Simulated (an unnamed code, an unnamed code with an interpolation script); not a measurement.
**SiO2 (I-42d): quasiparticle bands by Wannier interpolation**

Wanted: quasiparticle gap and band widths of SiO2 (I-42d) over the whole zone.

Program: the unnamed code. Level of theory: LDA, Wannier functions and G0W0, plane waves, PAW. Results are calculated unless marked as measured.

## 1. Starting point

It takes space group I-42d (No. 122, tetragonal). Conventional cell: a = 4.748 Å, b = 4.748 Å, c = 7.488 Å, α = 90.00°, β = 90.00°, γ = 90.00°. Si has 4 O at 1.62 Å nearest. Nearest to O lie 2 Si at 1.62 Å. Farther neighbours and most contacts between anions are not listed.

The cell and positions come from the Crystallography Open Database and are kept as given unless a step says otherwise.

## 2. LDA bands

Levels along a band path, at the cheap level, show where the edges lie and whether the meshes to come will hold them.

This step: DFT, LDA, plane waves, PAW; PAW set soft_1.

Contents of input.yaml:

```yaml
crystal:
  lattice:
    - [-2.37405, 2.37405, 3.744]
    - [2.37405, -2.37405, 3.744]
    - [2.37405, 2.37405, -3.744]
  atoms:
    - { symbol: Si, position: [0.0, 0.0, 0.0] }
    - { symbol: Si, position: [0.75, 0.25, 0.5] }
    - { symbol: O, position: [0.99838, 0.625, 0.87338] }
    - { symbol: O, position: [0.375, 0.24838, 0.37338] }
    - { symbol: O, position: [0.75162, 0.125, 0.12662] }
    - { symbol: O, position: [0.875, 0.00162, 0.62662] }
kpoints:
  mp_grid: { grid: [6, 6, 6] }
  band_path:
    path:
      - [[0.0, 0.0, 0.0], [0.0, 0.0, 0.5], [0.25, 0.25, 0.25], [0.0, 0.5, 0.0], [0.0, 0.0, 0.0], [0.5, 0.5, -0.5], [0.35051897, 0.64948103, -0.35051897]]
      - [[-0.35051897, 0.35051897, 0.35051897], [0.0, 0.0, 0.0]]
      - [[0.0, 0.0, 0.5], [-0.20103795, 0.20103795, 0.5]]
      - [[0.5, 0.5, -0.20103795], [0.5, 0.5, -0.5]]
    npoints: 10
hamiltonian:
  xc: lda
  pseudopotentials: { kind: paw, paw: { folder: soft_1 }, xc_functional: pbe }
scf:
  occupations: { method: fermi_dirac, width: 0.02 }
  n_extra_bands: 44
output:
  eigenvalues: true
  forces: true
  stress: true
  fatbands: true
  write_density: true
  write_potential: true
  elf: true
  volumetric_format: npy
```

The run is started by

```
> dft run input.yaml --threads 3 --pin off --max-ram 92160MiB --backend cuda --events-out ev --progress --plain --runs-dir out --devices 1 --max-vram 13GiB
```

Numbers of over 12 decimals in the logs are rounded to 6 here.

The log of the run:

```text
scf.n_extra_bands = 44 over 16 filled bands (N_el = 32.0): the run solves 60 bands
GPUs: using 1 of 1 available (devices: 1).
Engine: dft, x86_64-unknown-linux-gnu
Pseudopotentials: kind: paw
Pseudopotential: Si, paw, valence charge 4, recommended cutoff 420 eV (normal), soft_1/Si.paw
Pseudopotential: O, paw, valence charge 6, recommended cutoff 420 eV (normal), soft_1/O.paw
Functional definition: SPW92
  exchange = slater_x
  correlation = pw_c
device memory: the entry about to start is reckoned to put 2.3 GiB on a device that reports 19.1 GiB free (of which the cap on the GPU budget leaves the run 13.0 GiB)
GPU FFT provider: cuFFT
GPU libraries: cuBLAS 13.8.2, cuFFT 12.4.0, cuSOLVER 12.3.4
Crystal: 6 atoms, lattice volume = 84.406 Å³
Basis set: ecut = 420 eV, 1637 PW (Γ)
Bands: 60, of which v1, the nominal top of the filled ones, is band 16 counted from 1 (15 counted from 0)
Symmetry: 8 space group operations
Space group: I-42d (ITA 122), of the structure as read, at distance tolerance 4.4e-5 Å
k-points: 30 of 216 (time reversal used)
Non-local potential: Si, projectors of the file, l = 0: 2, l = 1: 2, l = 2: 1
Non-local potential: O, projectors of the file, l = 0: 2, l = 1: 2, l = 2: 1
PAW form: soft (Blöchl's): semilocal exchange-correlation on the pseudo side does not see the compensation charge
PAW frozen core: Si, regenerated for the run's functional, and the local potential with it (the file was generated under x = pbe(κ = 0.804, μ = 0.219515), c = pbe(β = 0.066725))
PAW frozen core: O, regenerated for the run's functional, and the local potential with it (the file was generated under x = pbe(κ = 0.804, μ = 0.219515), c = pbe(β = 0.066725))
PAW one-centre angular grid: Si, 110 points (default); XC on 64 Gauss nodes
PAW one-centre angular grid: O, 110 points (default); XC on 64 Gauss nodes
Initial density: superposition of atomic densities (chi_scale 0.1, normalization cell, long waves kept (reshape's long-wave potential 0.00 eV rms))
Initial wavefunctions: pseudopotential atomic-orbital guess
GPU buffer pool allocated for 46656 grid points (all kernels)
GPU transforms: local potential and band sums: pruned to the plane-wave sphere, on 36×36×36
Functional: x = slater, c = lda
SCF iter   1: F=—  HF=-3448.427515 eV  |F-HF|=—  |Δ(HF+E_count)|=         —  Δρ=1.17e-1  dr2=1.03e1  ethr=3.10e-3  ⟨swp⟩=6.0  Hψ=9456  notcnv=0  defer=681
preconditioner: auto → none  [insulator: Δε(μ)=7.286 eV  Ē_g=30.502 eV  σ=0.020 eV  W_gap=1.00  n_scr=14 (ndim 8)  ℏωp=22.9 eV  f_vac=0.102  D(μ)=0.00/eV (n_scr^D=0)  ε∞_Penn≈1.6]
SCF iter   2: F=—  HF=-3445.781199 eV  |F-HF|=—  |Δ(HF+E_count)|=    2.65e0  Δρ=6.37e-2  dr2=1.51e0  ethr=3.10e-3  ⟨swp⟩=3.0  Hψ=3026  notcnv=0  defer=1080
SCF iter   3: F=—  HF=-3445.362615 eV  |F-HF|=—  |Δ(HF+E_count)|=   4.19e-1  Δρ=1.86e-2  dr2=1.36e-1  ethr=3.10e-3  ⟨swp⟩=3.0  Hψ=2763  notcnv=0  defer=1080
SCF iter   4: F=—  HF=-3445.348460 eV  |F-HF|=—  |Δ(HF+E_count)|=   1.42e-2  Δρ=1.57e-3  dr2=7.43e-4  ethr=4.24e-4  ⟨swp⟩=2.5  Hψ=1089  notcnv=0  defer=1080
SCF iter   5: F=—  HF=-3445.348745 eV  |F-HF|=—  |Δ(HF+E_count)|=   2.85e-4  Δρ=1.98e-4  dr2=1.09e-5  ethr=2.32e-6  ⟨swp⟩=2.5  Hψ=1330  notcnv=0  defer=1080
SCF iter   6: F=—  HF=-3445.348800 eV  |F-HF|=—  |Δ(HF+E_count)|=   5.56e-5  Δρ=2.24e-5  dr2=2.34e-7  ethr=3.41e-8  ⟨swp⟩=2.1  Hψ=1980  notcnv=0  defer=1080
SCF iter   7: F=-3445.348801 eV  HF=-3445.348801 eV  |F-HF|=8.90e-10  |Δ(HF+E_count)|=   2.52e-8  Δρ=3.09e-6  dr2=2.81e-9  ethr=3.13e-10  ⟨swp⟩=22.0  Hψ=17470  notcnv=0
SCF 1 converged in 7 iterations: F = -3445.348801 eV  dr2 = 2.81e-9
[...]
device memory: the entry about to start is reckoned to put 2.6 GiB on a device that reports 15.1 GiB free (of which the cap on the GPU budget leaves the run 13.0 GiB)
NSCF: frozen V_eff on 94 k-points
SCF converged after 7 iterations
Free energy (F): -3445.348801 eV
Harris-Foulkes:  -3445.348801 eV  (|F-HF|=8.90e-10)
Internal energy: -3445.348801 eV  (E = F + TS)
E sigma→0 (E₀):  -3445.348801 eV
Fermi energy:    3.732905 eV
--- Per-component energies (eV) ---
  E_band       = -181.126292
  E_kinetic    = 771.675499
  E_local      = -2183.366213  (includes V_loc(G=0)·N_el)
  E_nonlocal   = 263.900395
  E_hartree    = 807.171594
  E_xc         = -394.813824
  E_vxc        = -459.938408  (∫ρ·V_xc dr)
  E_paw        = -1581.775748  (= ΣΔE_a)
  E_vpaw       = -187.744176  (= ΣTr[D̂ρ^β])
  E_aug_tail   = 0.003432  (compensation charges beyond the density's cutoff)
  E_ewald      = -1128.700283
  E_core_change = 0.556347  (= ΣΔE_core)
  E_smearing   = -0.000000  (= −TS)
  E_closure    = -0.000000  (closes the sum)
  Σ components = -3445.348801   (vs F -3445.348801, Δ=0.00e0)
--- Forces (eV/Å), atoms counted from 1 ---
  atom   1  Si     0.00000000    -0.00000000     0.00000000
  atom   2  Si     0.00000000     0.00000000     0.00000000
  atom   3  O     -0.00000000    -0.27697745    -0.00000000
  atom   4  O     -0.27697745    -0.00000000     0.00000000
  atom   5  O     -0.00000000     0.27697745     0.00000000
  atom   6  O      0.27697745    -0.00000000     0.00000000
  max |Σ_I F_I| component: 8.67e-18 eV/Å
--- Stress (GPa, compression-positive) ---
       -2.144221      -0.000000       0.000000
        0.000000      -2.144221       0.000000
        0.000000       0.000000      -4.164984
  P = ⅓ Tr σ = -2.8178 GPa (-28.178 kbar)
--- Band table (eV; the first three rows and the last of 30) ---
  k-point 0: bands = [... 12 lower, -0.5178, -0.2292, 0.8041, 0.8041, 6.6258, 9.2615, 11.8999, 11.8999, ... 40 higher]
  k-point 1: bands = [... 12 lower, -0.5315, -0.0641, 0.7542, 0.7589, 7.2631, 9.6885, 11.0781, 11.6682, ... 40 higher]
  k-point 2: bands = [... 12 lower, -0.3270, 0.1475, 0.6402, 0.6550, 8.6935, 10.5691, 10.5779, 10.9647, ... 40 higher]
  k-point 29: bands = [... 12 lower, -0.6973, -0.6973, 0.7012, 0.7012, 9.5984, 9.5984, 10.2797, 10.2797, ... 40 higher]
```

It took 9.6 s on 1 × NVIDIA H100 80GB HBM3 (shared by 6 runs) with 3 threads of AMD EPYC 7R13 (Zen 3), shared host; peak memory 0.87 GiB.

Numbers from this step:

| Property | Result |
| --- | --- |
| pressure | -2.818 GPa |
| filled bands | 16 |
| gap | 5.822 eV |
| valence top at | Γ |
| conduction bottom at | Γ |
| least direct gap | 5.822 eV |

The gap is direct, at Γ.

The electronic bands at the labelled points (eV, zero at the top of the highest nominally filled band):

```
     point  band 13  band 14  band 15  band 16  band 17  band 18  band 19  band 20
         Γ    -1.32    -1.03     0.00     0.00     5.82     8.46    11.10    11.10
   halfway    -1.27    -0.75    -0.10    -0.10     7.13     9.33     9.94    10.52
         X    -0.74    -0.74    -0.23    -0.23     9.25     9.25     9.94     9.94
   halfway    -0.77    -0.77    -0.26    -0.26     9.24     9.24     9.80     9.80
         P    -0.80    -0.80    -0.29    -0.29     9.24     9.24     9.70     9.70
   halfway    -1.12    -0.79    -0.33    -0.15     8.61     9.17     9.81     9.83
         N    -1.27    -0.68    -0.28    -0.18     8.21     8.95     9.79    10.00
   halfway    -1.31    -0.87    -0.09    -0.08     6.76     9.04     9.93    10.52
         Γ    -1.32    -1.03     0.00     0.00     5.82     8.46    11.10    11.10
   halfway    -1.60    -1.06    -0.07    -0.07     6.95     8.88     9.93     9.93
         M    -1.50    -1.50    -0.10    -0.10     8.79     8.79     9.48     9.48
   halfway    -1.52    -1.32    -0.18    -0.11     8.87     8.96     9.32     9.54
         S    -1.16    -1.02    -0.40    -0.13     8.84     9.10     9.44     9.75
jump to S0    -1.16    -1.02    -0.40    -0.13     8.84     9.10     9.44     9.75
   halfway    -1.14    -0.85    -0.19    -0.09     7.07     9.29     9.87    10.80
         Γ    -1.32    -1.03     0.00     0.00     5.82     8.46    11.10    11.10
 jump to X    -0.74    -0.74    -0.23    -0.23     9.25     9.25     9.94     9.94
   halfway    -0.75    -0.75    -0.26    -0.26     9.24     9.24     9.99     9.99
         R    -0.86    -0.86    -0.28    -0.28     9.24     9.24     9.77     9.77
 jump to G    -0.86    -0.86    -0.28    -0.28     9.24     9.24     9.77     9.77
   halfway    -1.27    -1.27    -0.18    -0.18     9.03     9.03     9.42     9.42
         M    -1.50    -1.50    -0.10    -0.10     8.79     8.79     9.48     9.48
```

ELF in the ac plane of the conventional cell at fractional y = 0.000, with atoms of Si within 0.2 Å of it. It is the smooth field of the valence electrons, not physical close to the nuclei.

Ten even steps from '0' (0.00) to '9' (0.80), each cell a mean:
```
24787510367862
27999731589994
37999952799995
25899942799973
13678632478751
01344223134320
00012222221100
00013332332000
00023322332100
00012211122100
00000000010000
00000000000000
00000000000000
00000000000000
00000000000000
00000000000000
00100000000000
11221000001221
23321000002332
23320000001332
12210000001222
31343200133422
```
Columns run along a (4.7 Å), rows up along c (7.5 Å), edges of the conventional cell, whose origin can differ from the input's. Atoms in or near the plane, at fractional coordinates: Si at (0.00, 0.00), Si at (0.50, 0.75).

Electrostatic potential energy in the ac plane of the conventional cell at fractional y = 0.000, with atoms of Si within 0.2 Å of it. With pseudopotentials it is smooth inside the atoms' cores, unlike the true potential.

Ten even steps from '_' (-32 eV) to '@' (9 eV), each cell a mean:
```
--__--##%%@@@@@@@@@@%%**__..
__::++==**%%%%%%%%##++++==__
++**++::--##**++**++::--##**
%%%%##++++==____::++==**%%%%
@@@@@@%%**__..--__--##%%@@@@
@@@@@@%%++__--**__::##@@@@@@
@@@@@@%%**..______==%%@@@@@@
@@@@@@@@%%**--::==##%%@@@@@@
@@@@@@@@@@%%####%%%%@@@@@@@@
@@@@@@@@@@@@@@@@@@@@@@@@@@@@
@@@@@@@@@@@@@@@@@@@@@@@@@@@@
@@@@@@@@@@@@@@@@@@@@@@@@@@@@
@@@@@@@@@@@@@@@@@@@@@@@@@@@@
@@@@@@@@@@@@@@@@@@@@@@@@@@@@
@@@@@@@@@@@@@@@@@@@@@@@@@@@@
@@@@@@@@@@@@@@@@@@@@@@@@@@@@
@@@@@@@@@@@@@@@@@@@@@@@@@@@@
@@@@@@@@@@@@@@@@@@@@@@@@@@@@
##%%%%@@@@@@@@@@@@@@@@@@%%##
::==##%%@@@@@@@@@@@@@@%%**--
____==%%@@@@@@@@@@@@%%**..__
**__::##@@@@@@@@@@@@%%++__--
```
Columns run along a (4.7 Å; values clipped at the 3rd and 97th percentile), rows up along c (7.5 Å), edges of the conventional cell, whose origin can differ from the input's. Atoms in or near the plane, at fractional coordinates: Si at (0.00, 0.00), Si at (0.50, 0.75).

## 3. Wannier functions (O:2p Si:3s Si:3p) on 6×6×6

Localised functions give a small Hamiltonian that interpolates between mesh points at no cost.

This step: maximally localised Wannier functions, LDA, plane waves, PAW; PAW set soft_1.

input.yaml, the sections that differ from step 2:

```yaml
kpoints:
  mp_grid: { grid: [6, 6, 6] }
scf:
  occupations: { method: fixed }
  n_extra_bands: 44
output:
  wannier:
    kmesh: [6, 6, 6]
    projections:
      - { species: O, l: p, shell: 2 }
      - { species: Si, l: s, shell: 3 }
      - { species: Si, l: p, shell: 3 }
    minimise: true
    write_hr: true
    seedname: w
    conv_tol: 1.0e-06
    max_iter: 20000
    stability_check: false
    disentanglement:
      window: [-8.17, 16.91]
      frozen_window: [-8.17, 9.63]
      conv_tol: 1.0e-08
# crystal, hamiltonian: as in step 2
```

The log of the run:

```text
[...]
GPUs: using 1 of 1 available (devices: 1).
[...]
GPU FFT provider: cuFFT
GPU libraries: cuBLAS 13.8.2, cuFFT 12.4.0, cuSOLVER 12.3.4
Crystal: 6 atoms, lattice volume = 84.406 Å³
Basis set: ecut = 420 eV, 1637 PW (Γ)
Bands: 60, of which v1, the nominal top of the filled ones, is band 16 counted from 1 (15 counted from 0)
Symmetry: 8 space group operations
[...]
k-points: 30 of 216 (time reversal used)
[...]
GPU buffer pool allocated for 46656 grid points (all kernels)
[...]
SCF iter   1: F=—  HF=-3448.427904 eV  |F-HF|=—  |Δ(HF+E_count)|=         —  Δρ=1.17e-1  dr2=1.03e1  ethr=3.10e-3  ⟨swp⟩=4.0  Hψ=6813  notcnv=0  defer=1229
[...]
SCF iter   7: F=-3445.348801 eV  HF=-3445.348801 eV  |F-HF|=1.55e-9  |Δ(HF+E_count)|=   8.36e-8  Δρ=3.11e-6  dr2=2.61e-9  ethr=3.13e-10  ⟨swp⟩=17.2  Hψ=16328  notcnv=0
SCF 1 converged in 7 iterations: F = -3445.348801 eV  dr2 = 2.61e-9
[...]
NSCF: frozen V_eff on 30 k-points, pencils in batches of 32, up to order 240
the band table was solved once the SCF had ended and its energy, with any forces and stress, was formed, with the checks that follow a solve (7099 applications of the Hamiltonian). They found nothing against the state; the energy, forces and stress were not computed again (output.eigenvalues in the input reference)
[...]
NSCF: frozen V_eff on 33 k-points
the Wannier pass solved 33 of the 216 points of its mesh, and has the states at the others by symmetry: states obtained by the crystal's operations at points that were solved too leave a residual of 2.05e-13 eV (read by the count's bands and the next), within 8.33e-6 eV
SCF converged after 7 iterations
Free energy (F): -3445.348801 eV
[...]
Internal energy: -3445.348801 eV  (E = F + TS)
E sigma→0 (E₀):  -3445.348801 eV
Fermi energy:    0.804111 eV
[...]
--- Band table (eV; the first three rows and the last of 30) ---
  k-point 0: bands = [... 12 lower, -0.5178, -0.2292, 0.8041, 0.8041, 6.6258, 9.2615, 11.8999, 11.8999, ... 40 higher]
  k-point 1: bands = [... 12 lower, -0.5315, -0.0641, 0.7542, 0.7589, 7.2631, 9.6885, 11.0781, 11.6682, ... 40 higher]
  k-point 2: bands = [... 12 lower, -0.3270, 0.1475, 0.6402, 0.6550, 8.6935, 10.5691, 10.5779, 10.9647, ... 40 higher]
  k-point 29: bands = [... 12 lower, -0.6973, -0.6973, 0.7012, 0.7012, 9.5984, 9.5984, 10.2797, 10.2797, ... 40 higher]
Wannier search: line search 1 of at most 20000: gauge-dependent spread (as the search counts it) 10.7295730 Å², largest recent change 1.6e0 Å² against conv_tol 1.0e-6 Å², 0 stops escaped
```

It took 8 s on 1 × NVIDIA H100 80GB HBM3 (shared by 6 runs) with 3 threads; peak memory 0.97 GiB; 8.1 s of CPU time.

Numbers from this step:

* gauge-invariant spread: 19.73 Å²
* diagonal spread: 0.01128 Å²
* off-diagonal spread: 8.838 Å²
* total spread: 28.58 Å²
* least projectability: 0.2769
* localisation steps: 70
* disentanglement steps: 168
* r.m.s. interpolation error: 0.001838 eV
* r.m.s. error near the gap: 0.002533 eV

Near the gap the model misses directly solved bands by 2.5 meV r.m.s. and by 36 meV at most in the window tested. This tests the starting bands, not the corrections carried with them.

Wannier functions, by row:

```csv
function,x (Å),y (Å),z (Å),spread (Å²),nearest atom,distance (Å)
1,1.187,2.924,2.808,0.706,O3,0.036
2,1.187,2.923,2.808,0.674,O3,0.037
3,1.187,3.032,2.808,0.732,O3,0.073
4,0.55,1.187,0.936,0.706,O4,0.036
5,0.658,1.187,0.936,0.732,O4,0.073
6,0.549,1.187,0.936,0.674,O4,0.037
7,-1.187,1.824,2.808,0.706,O5,0.036
8,-1.187,1.825,2.808,0.674,O5,0.037
9,-1.187,1.716,2.808,0.732,O5,0.073
10,-0.55,3.561,0.936,0.706,O6,0.036
11,-0.658,3.561,0.936,0.732,O6,0.073
12,-0.549,3.561,0.936,0.674,O6,0.037
13,0,0,0,2.593,Si1,0
14,0,2.374,1.872,2.593,Si2,0
15,0,0,0,2.843,Si1,0
16,0,0,0.592,2.313,Si1,0.592
17,0,0,-0.592,2.313,Si1,0.592
18,0,2.374,1.872,2.843,Si2,0
19,0,2.374,1.28,2.313,Si2,0.592
20,0,2.374,2.464,2.313,Si2,0.592
```

Frozen up to 8.82 eV; above it the model need not follow the bands. Electronic bands along the path, in eV, zero at the valence-band top:

```csv
point,band 13,band 14,band 15,band 16,band 17,band 18,band 19,band 20
Γ,-1.32,-1.03,0.00,0.00,5.82,8.46,11.19,11.19
halfway,-1.27,-0.75,-0.10,-0.10,7.13,9.38,10.50,10.59
X,-0.74,-0.74,-0.23,-0.23,9.29,9.29,10.09,10.09
halfway,-0.76,-0.76,-0.26,-0.26,9.28,9.28,10.17,10.17
P,-0.80,-0.80,-0.29,-0.29,9.28,9.28,10.27,10.27
halfway,-1.12,-0.79,-0.33,-0.15,8.64,9.42,9.94,10.27
N,-1.27,-0.68,-0.28,-0.18,8.21,9.24,10.01,10.06
halfway,-1.31,-0.87,-0.09,-0.08,6.77,9.08,10.23,10.54
Γ,-1.32,-1.03,0.00,0.00,5.82,8.46,11.19,11.19
halfway,-1.60,-1.06,-0.07,-0.07,6.96,8.93,9.93,9.93
M,-1.50,-1.50,-0.10,-0.10,8.79,8.79,9.48,9.48
halfway,-1.51,-1.32,-0.17,-0.11,8.91,9.01,9.36,9.56
S,-1.16,-1.02,-0.40,-0.13,8.84,9.33,9.64,9.86
jump to S0,-1.16,-1.02,-0.40,-0.13,8.84,9.33,9.64,9.86
halfway,-1.14,-0.85,-0.19,-0.09,7.07,9.39,10.23,11.09
Γ,-1.32,-1.03,0.00,0.00,5.82,8.46,11.19,11.19
jump to X,-0.74,-0.74,-0.23,-0.23,9.29,9.29,10.09,10.09
halfway,-0.75,-0.75,-0.26,-0.26,9.28,9.28,10.20,10.20
R,-0.86,-0.86,-0.28,-0.28,9.28,9.28,10.13,10.13
jump to G,-0.86,-0.86,-0.28,-0.28,9.28,9.28,10.13,10.13
halfway,-1.27,-1.27,-0.18,-0.18,9.11,9.11,9.48,9.48
M,-1.50,-1.50,-0.10,-0.10,8.79,8.79,9.48,9.48
```

The same for Kohn-Sham, solved directly:

| point | band 13 | band 14 | band 15 | band 16 | band 17 | band 18 | band 19 | band 20 |
| --- | --- | --- | --- | --- | --- | --- | --- | --- |
| Γ | -1.32 | -1.03 | 0.00 | 0.00 | 5.82 | 8.46 | 11.10 | 11.10 |
| X | -0.74 | -0.74 | -0.23 | -0.23 | 9.25 | 9.25 | 9.94 | 9.94 |
| P | -0.80 | -0.80 | -0.29 | -0.29 | 9.24 | 9.24 | 9.70 | 9.70 |
| N | -1.27 | -0.68 | -0.28 | -0.18 | 8.21 | 8.95 | 9.79 | 10.00 |
| Γ | -1.32 | -1.03 | 0.00 | 0.00 | 5.82 | 8.46 | 11.10 | 11.10 |
| M | -1.50 | -1.50 | -0.10 | -0.10 | 8.79 | 8.79 | 9.48 | 9.48 |
| S | -1.16 | -1.02 | -0.40 | -0.13 | 8.84 | 9.10 | 9.44 | 9.75 |
| S0 | -1.16 | -1.02 | -0.40 | -0.13 | 8.84 | 9.10 | 9.44 | 9.75 |
| Γ | -1.32 | -1.03 | 0.00 | 0.00 | 5.82 | 8.46 | 11.10 | 11.10 |
| X | -0.74 | -0.74 | -0.23 | -0.23 | 9.25 | 9.25 | 9.94 | 9.94 |
| R | -0.86 | -0.86 | -0.28 | -0.28 | 9.24 | 9.24 | 9.77 | 9.77 |
| G | -0.86 | -0.86 | -0.28 | -0.28 | 9.24 | 9.24 | 9.77 | 9.77 |
| M | -1.50 | -1.50 | -0.10 | -0.10 | 8.79 | 8.79 | 9.48 | 9.48 |

(Continued in part 2 of 2.)

[Paths, hosts, dates, memory and timing lines, banners, echoed tables and standing remarks are left out of the program output.]

[Logs are printed without paths, hosts, clocks, repeated set-up lines and the standing remarks that a program may print on its own settings, such as how far it seeks lower states.]

[Runs of the session that timed out or met a known fault of the program may be left out.]

[Hosts, paths, dates, database ids (printed as entryN), source tags and the programs' standing remarks are cut or masked in the printed files.]
